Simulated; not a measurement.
# Calculated records

**3-layer 2H-MoS2 (2H stacking) in a perpendicular field**

The cell holds 9 atoms: 6 S and 3 Mo. Cell: a = 3.151 Å, b = 3.151 Å, c = 33.245 Å, α = 90.0°, β = 90.0°, γ = 120.0°. Regions: layer 1: 2H-MoS2, 3 atoms (2 S and 1 Mo); layer 2: 2H-MoS2, 3 atoms (2 S and 1 Mo); layer 3: 2H-MoS2, 3 atoms (2 S and 1 Mo). Vacuum lies along c.

```yaml
method: plane-wave DFT, PBE-D3(BJ), built-in PAW (and 1 further level or step)
program: unnamed code
settings_of_one_run: cutoff 420 eV, 18×18×1 k-mesh, smearing width 0.02585 eV, 3 layers, stack 3-layer 2H-MoS2 (2H stacking), PAW set soft 2
cost: 12 runs, 6.7 min in all on 4 threads of Intel Xeon at 2.70GHz, shared host (the runs of this entry)
notes: The program’s warnings: xc potential rough in thin density. Semilocal functionals give gaps that are too small, and excitons are not included. Spin-orbit coupling is left out, which matters for the bands of elements this heavy.
gap_without_field: 1.01 eV
ionisation_energy_upper_face: 5.30 eV
electron_affinity_upper_face: 4.30 eV
equivalent_conductor_thickness_atoms_held: 15.5 Å
```

The induced dipole equals that of a perfect conductor 15.52 Å thick, while the outer atoms lie 15.25 Å apart; an out-of-plane ε follows only once a thickness t is chosen, by 1 − 1/ε = 15.52 Å / t. The gap goes from 1.01 eV to 0.72 eV at -0.4 V/Å.

[Logs are printed without paths, hosts, clocks, repeated set-up lines and the standing remarks that a program may print on its own settings, such as how far it seeks lower states.]

[Hosts, paths, dates, database ids (printed as entryN), source tags and the programs' standing remarks are cut or masked in the printed files.]

[Maps of the electrostatic potential energy from the program leave out the sawtooth potential of an applied field or a dipole correction, so their vacuum need not be flat; planar profiles and work functions include it.]
